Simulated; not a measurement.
**Electron–phonon scattering in AlNi (Pm-3m)**

Question: is the lattice of AlNi (Pm-3m) stable, and if so, what are its coupling constant and resistivity?

Main program and level: unnamed code; DFT PBE, scalar-relativistic, plane waves, PAW; PAW set soft_1.

### 1. The structure

It takes space group Pm-3m (No. 221, cubic). The conventional cell has a = 2.881 Å, b = 2.881 Å, c = 2.881 Å, α = 90.00°, β = 90.00°, γ = 90.00°. Nearest to Al lie 8 Ni at 2.50 Å. Ni has 8 Al at 2.50 Å nearest. Farther neighbours are not listed.

### 2. Relaxing cell and atoms

Lattice constant and positions set the bands and the force constants, so the cell is relaxed first.

Input file input.yaml:

```yaml
crystal:
  lattice:
    - [2.881, 0.0, 0.0]
    - [0.0, 2.881, 0.0]
    - [0.0, 0.0, 2.881]
  atoms:
    - { symbol: Al, position: [0.0, 0.0, 0.0] }
    - { symbol: Ni, position: [0.5, 0.5, 0.5] }
kpoints:
  mp_grid: { grid: [10, 10, 10] }
hamiltonian:
  xc: pbe
  pseudopotentials: { kind: paw, paw: { folder: soft_1 } }
scf:
  occupations: { method: gaussian, width: 0.1 }
output:
  forces: true
  stress: true
  eigenvalues: true
relax:
  adjacent_minimum: "off"
  f_tol: 0.005
  max_steps: 80
  cell: { stress_tol: 0.05 }
```

On the command line:

```sh
dft run input.yaml --threads 16 --pin off --max-ram 92160MiB --backend cuda --events-out ev --progress --plain --runs-dir out --max-vram 78GiB
```

Numbers of over 12 decimals in the logs are rounded to 6 here.

Log:

```text
Engine: dft, aarch64-unknown-linux-gnu
Pseudopotentials: kind: paw
Pseudopotential: Al, paw, valence charge 3, recommended cutoff 420 eV (normal), soft_1/Al.paw
Pseudopotential: Ni, paw, valence charge 18, recommended cutoff 420 eV (normal), soft_1/Ni.paw
Functional definition: PBE
  parameter kappa = 0.804
  parameter beta = 0.066725
  exchange = pbe_x(kappa = kappa, mu = beta*pi^2/3)
  correlation = pbe_c(beta = beta)
[...]
Crystal: 2 atoms, lattice volume = 23.913 Å³
Basis set: ecut = 420 eV, 461 PW (Γ), exchange–correlation on 40×40×40 points (8 copies of the dense FFT grid, shifted against one another)
Bands: 15, of which v1, the nominal top of the filled ones, is band 11 counted from 1 (10 counted from 0)
Symmetry: 48 space group operations
Space group: Pm-3m (ITA 221), of the structure as read, at distance tolerance 2.9e-5 Å
k-points: 56 of 1000
Non-local potential: Al, projectors of the file, l = 0: 2, l = 1: 2, l = 2: 1
Non-local potential: Ni, projectors of the file, l = 0: 3, l = 1: 2, l = 2: 3, l = 3: 1
PAW form: soft (Blöchl's): semilocal exchange-correlation on the pseudo side does not see the compensation charge
PAW one-centre angular grid: Al, 110 points (default); XC on 64 Gauss nodes
PAW one-centre angular grid: Ni, 590 points (default); XC on 64 Gauss nodes
Initial density: superposition of atomic densities (chi_scale 0.1, normalization cell, long waves kept (reshape's long-wave potential 0.00 eV rms))
Initial wavefunctions: pseudopotential atomic-orbital guess
[...]
Functional: x = pbe(κ = 0.804, μ = 0.219515), c = pbe(β = 0.066725)
SCF iter   1: F=—  HF=-6378.953805 eV  |F-HF|=—  |Δ(HF+E_count)|=         —  Δρ=9.56e-2  dr2=1.99e0  ethr=3.10e-3  ⟨swp⟩=4.1  Hψ=3762  notcnv=0
preconditioner: auto → none  [metal: Δε(μ)=0.045 eV  Ē_g=10.159 eV  σ=0.100 eV  W_gap=0.25  n_scr=6 (ndim 8)  ℏωp=27.4 eV  f_vac=0.000  D(μ)=1.01/eV (n_scr^D=6)  sad-step TF]
SCF iter   2: F=—  HF=-6378.763667 eV  |F-HF|=—  |Δ(HF+E_count)|=   1.90e-1  Δρ=6.23e-2  dr2=9.80e-1  ethr=3.10e-3  ⟨swp⟩=2.0  Hψ=1541  notcnv=0
[...]
SCF iter   7: F=-6378.542841 eV  HF=-6378.542841 eV  |F-HF|=8.37e-9  |Δ(HF+E_count)|=   1.36e-7  Δρ=6.58e-6  dr2=6.74e-9  ethr=4.76e-10  ⟨swp⟩=5.1  Hψ=5055  notcnv=0
SCF 1 converged in 7 iterations: F = -6378.542841 eV  dr2 = 6.74e-9
  greatest PAW one-centre occupation: 1.001 electrons in one spin orbital (limit 2), on the Ni atom at site 1 (counted from 0), in its partial waves of l = 1
relax step   1: F+E_penalty+E_count = -6378.54284095 eV  Δ(F+E_penalty+E_count) = +0.000e0 eV  max|allowed force component| = 1.426e-24 eV/Å  Δτ_max = 0.0000 Å  P = +1.871 GPa  Ω = 23.913 Å³  (7 SCF iters, dr2 threshold 1.00e-7 eV, accepted)
[...]
Crystal: 2 atoms, lattice volume = 24.078 Å³
[...]
iter 1 solved again at ethr=9.10e-7 eV; its pass at ethr=3.10e-3 eV (dr2=1.91e-4 eV) is discarded
SCF iter   1: F=—  HF=-6378.544172 eV  |F-HF|=—  |Δ(HF+E_count)|=         —  Δρ=1.09e-3  dr2=1.85e-4  ethr=9.10e-7  ⟨swp⟩=2.0  Hψ=4813  notcnv=0
preconditioner: auto → none  [metal: Δε(μ)=0.094 eV  Ē_g=9.593 eV  σ=0.100 eV  W_gap=0.46  n_scr=6 (ndim 8)  ℏωp=27.3 eV  f_vac=0.000  D(μ)=0.63/eV (n_scr^D=0)]
SCF iter   2: F=—  HF=-6378.544121 eV  |F-HF|=—  |Δ(HF+E_count)|=   5.03e-5  Δρ=1.67e-4  dr2=5.51e-6  ethr=8.83e-7  ⟨swp⟩=1.3  Hψ=915  notcnv=0
[...]
SCF iter   6: F=-6378.544119 eV  HF=-6378.544119 eV  |F-HF|=1.82e-12  |Δ(HF+E_count)|=  8.46e-11  Δρ=7.90e-8  dr2=7.31e-13  ethr=2.31e-12  ⟨swp⟩=1.2  Hψ=2468  notcnv=0
SCF 2 converged in 6 iterations: F = -6378.544119 eV  dr2 = 7.31e-13
  greatest PAW one-centre occupation: 1.000 electrons in one spin orbital (limit 2), on the Ni atom at site 1 (counted from 0), in its partial waves of l = 1
relax step   2: F+E_penalty+E_count = -6378.54411866 eV  Δ(F+E_penalty+E_count) = -1.278e-3 eV  max|allowed force component| = 9.172e-28 eV/Å  Δτ_max = 0.0000 Å  P = +0.733 GPa  Ω = 24.078 Å³  energy of the carried Pulay correction = -5.917e-5 eV  (6 SCF iters, dr2 threshold 2.00e-7 eV, accepted)
[...]
Crystal: 2 atoms, lattice volume = 24.185 Å³
[...]
iter 1 solved again at ethr=3.66e-7 eV; its pass at ethr=3.10e-3 eV (dr2=7.69e-5 eV) is discarded
[...]
SCF iter   6: F=-6378.544330 eV  HF=-6378.544330 eV  |F-HF|=0.00e0  |Δ(HF+E_count)|=  1.55e-11  Δρ=5.40e-8  dr2=3.36e-13  ethr=1.40e-12  ⟨swp⟩=1.3  Hψ=2317  notcnv=0
SCF 3 converged in 6 iterations: F = -6378.544330 eV  dr2 = 3.36e-13
relax step   3: F+E_penalty+E_count = -6378.54432984 eV  Δ(F+E_penalty+E_count) = -2.112e-4 eV  max|allowed force component| = 9.929e-28 eV/Å  Δτ_max = 0.0000 Å  P = +0.014 GPa  Ω = 24.185 Å³  energy of the carried Pulay correction = -9.748e-5 eV  (6 SCF iters, dr2 threshold 2.00e-7 eV, accepted)
[...]
iter 1 solved again at ethr=1.28e-8 eV; its pass at ethr=3.10e-3 eV (dr2=2.70e-6 eV) is discarded
SCF iter   1: F=—  HF=-6378.544385 eV  |F-HF|=—  |Δ(HF+E_count)|=         —  Δρ=3.91e-4  dr2=8.06e-7  ethr=1.28e-8  ⟨swp⟩=3.0  Hψ=6409  notcnv=0
[...]
SCF iter   2: F=—  HF=-6378.544419 eV  |F-HF|=—  |Δ(HF+E_count)|=   3.32e-5  Δρ=1.96e-4  dr2=1.98e-7  ethr=3.84e-9  ⟨swp⟩=1.9  Hψ=915  notcnv=0
SCF iter   3: F=—  HF=-6378.544436 eV  |F-HF|=—  |Δ(HF+E_count)|=   1.73e-5  Δρ=6.15e-6  dr2=1.29e-9  ethr=9.42e-10  ⟨swp⟩=1.0  Hψ=840  notcnv=0
SCF iter   4: F=—  HF=-6378.544436 eV  |F-HF|=—  |Δ(HF+E_count)|=   1.26e-8  Δρ=1.22e-6  dr2=8.24e-11  ethr=6.16e-12  ⟨swp⟩=2.1  Hψ=1372  notcnv=0
iter 5 did not close the SCF: its close was put off for the readings that it lacked (scf_convergence_deferred on its scf_iter line)
SCF iter   5: F=-6378.544436 eV  HF=-6378.544436 eV  |F-HF|=5.46e-12  |Δ(HF+E_count)|=  6.09e-11  Δρ=1.90e-7  dr2=2.47e-12  ethr=1.00e-12  ⟨swp⟩=2.1  Hψ=1158  notcnv=0
SCF iter   6: F=-6378.544436 eV  HF=-6378.544436 eV  |F-HF|=9.09e-13  |Δ(HF+E_count)|=  1.00e-11  Δρ=1.65e-8  dr2=2.26e-14  ethr=1.00e-12  ⟨swp⟩=3.1  Hψ=2967  notcnv=0
SCF 4 converged in 6 iterations: F = -6378.544436 eV  dr2 = 2.26e-14
relax step   4: F+E_penalty+E_count = -6378.54443603 eV  Δ(F+E_penalty+E_count) = -1.062e-4 eV  max|allowed force component| = 5.785e-30 eV/Å  Δτ_max = 0.0000 Å  P = +0.015 GPa  Ω = 24.185 Å³  stress off target by 1.51e-2 GPa  SCF on the basis re-selected at this cell (its energy is not comparable with the rows above)  (6 SCF iters)
basis re-selected at this cell: Δ(F+E_penalty+E_count) = -1.062e-4 eV, ΔP = +0.001 GPa vs the last step (what re-selecting the basis moved, of the pressure what is left beyond the Pulay correction that the steps carried, after the strain that the cell walked since its last selection, with what the two solves' SCF thresholds leave and, on support functions, any second-order correction that the steps lacked; it is no m [...]
SCF converged after 6 iterations
Free energy (F): -6378.544436 eV
Harris-Foulkes:  -6378.544436 eV  (|F-HF|=9.09e-13)
Internal energy: -6378.541284 eV  (E = F + TS)
E sigma→0 (E₀):  -6378.542860 eV
Entropy (-TS):   -0.003152 eV (-1.576 meV/atom)
Fermi energy:    13.697019 eV
--- Per-component energies (eV) ---
  E_band       = -341.854946
  E_kinetic    = 367.563993
  E_local      = -3761.183135  (includes V_loc(G=0)·N_el)
  E_nonlocal   = -108.326665
  E_hartree    = 1971.506270
  E_xc         = -152.248452
  E_vxc        = -177.055761  (∫ρ·V_xc dr)
  E_paw        = -2127.955571  (= ΣΔE_a)
  E_vpaw       = -605.866855  (= ΣTr[D̂ρ^β])
  E_aug_tail   = 0.000929  (compensation charges beyond the density's cutoff)
  E_ewald      = -2567.898653
  E_smearing   = -0.003152  (= −TS)
  E_closure    = 0.000000  (closes the sum)
  Σ components = -6378.544436   (vs F -6378.544436, Δ=0.00e0)
--- Forces (eV/Å), atoms counted from 1 ---
  atom   1  Al    -0.00000000     0.00000000    -0.00000000
  atom   2  Ni     0.00000000     0.00000000    -0.00000000
  max |Σ_I F_I| component: 3.89e-29 eV/Å
--- Stress (GPa, compression-positive) ---
        0.015086      -0.000000       0.000000
       -0.000000       0.015086      -0.000000
        0.000000      -0.000000       0.015086
  P = ⅓ Tr σ = 0.0151 GPa (0.151 kbar)
--- Band table (eV; the first three rows and the last of 56) ---
  k-point 0: bands = [... 7 lower, 12.1772, 12.1772, 12.1772, 19.1113, 19.1113, 19.1113, 21.7309, 21.7309]
  k-point 1: bands = [... 7 lower, 12.0995, 12.0995, 12.1855, 17.5204, 19.3507, 19.3507, 21.7423, 23.1154]
  k-point 2: bands = [... 7 lower, 11.9091, 11.9091, 12.2075, 15.3657, 20.0287, 20.0287, 21.7749, 24.6167]
  k-point 55: bands = [... 7 lower, 12.7296, 12.7296, 15.6501, 15.6501, 15.6501, 17.2724, 18.0923, 18.0923]
--- Relaxed structure (3 steps of the walk, 3 accepted, 1 SCFs on fresh bases) ---
  F+E_penalty+E_count = -6378.54443603 eV   max|allowed force component| = 5.785e-30 eV/Å   (the final SCF, on the basis selected at the relaxed cell)
  cell:  # Å, volume = 24.1852 Å³
    - [2.891900, 0, 0]
    - [0, 2.891900, 0.0]
    - [0, 0.0, 2.891900]
  atoms:
    - { symbol: Al, position: [0, 0, 0] }
    - { symbol: Ni, position: [0.5, 0.5, 0.5] }
```

Run time: 2.1 s. Hardware: 1 × NVIDIA GB200 with 16 threads of Arm Neoverse V2, shared host; peak memory 1 GiB; 5 s of CPU time.

This run has no spin polarisation, although Ni can carry a moment.

Step by step:

```
step  energy less that of the first step (eV)  largest force component (eV/Å)  pressure (GPa)  volume (Å³)
   1                                   0.0000                          0.0000            1.87        23.91
   2                                  -0.0013                          0.0000            0.73        24.08
   3                                  -0.0015                          0.0000            0.01        24.19
  4*                                  -0.0016                          0.0000            0.02        24.19
```

Relaxation steps marked * repeat the geometry before them on a plane-wave basis chosen anew for their cell, so energy and pressure can jump there.

Forces are held to the 48 operations that the run works with; a distortion that breaks them can't arise in this run.

```
conventional cell, symmetrised  before  after  change
                         a (Å)   2.881  2.892  +0.4 %
                         b (Å)   2.881  2.892  +0.4 %
                         c (Å)   2.881  2.892  +0.4 %
              volume (Å³/atom)   11.96  12.09  +1.1 %
```

The relaxed structure:

```cif
data_structure
_symmetry_space_group_name_H-M 'P 1'
_symmetry_Int_Tables_number 1
_cell_length_a 2.8919
_cell_length_b 2.8919
_cell_length_c 2.8919
_cell_angle_alpha 90.000
_cell_angle_beta 90.000
_cell_angle_gamma 90.000
_cell_volume 24.19
loop_
_atom_site_label
_atom_site_type_symbol
_atom_site_fract_x
_atom_site_fract_y
_atom_site_fract_z
_atom_site_occupancy
Al1 Al 0.00000 0.00000 0.00000 1
Ni2 Ni 0.50000 0.50000 0.50000 1
```

Numbers from this step:

```yaml
pressure: 0.01509 GPa
volume_per_atom: 12.09 Å³/atom
metallic_on_mesh: yes
gap_on_the_k_mesh: 0 eV
```

The largest force is now zero by symmetry and the largest stress component 0.015 GPa, small enough for phonons.

(Continued in part 2 of 3.)

[Logs are printed without paths, hosts, clocks, repeated set-up lines and the standing remarks that a program may print on its own settings, such as how far it seeks lower states.]

[Hosts, paths, dates, database ids (printed as entryN), source tags and the programs' standing remarks are cut or masked in the printed files.]
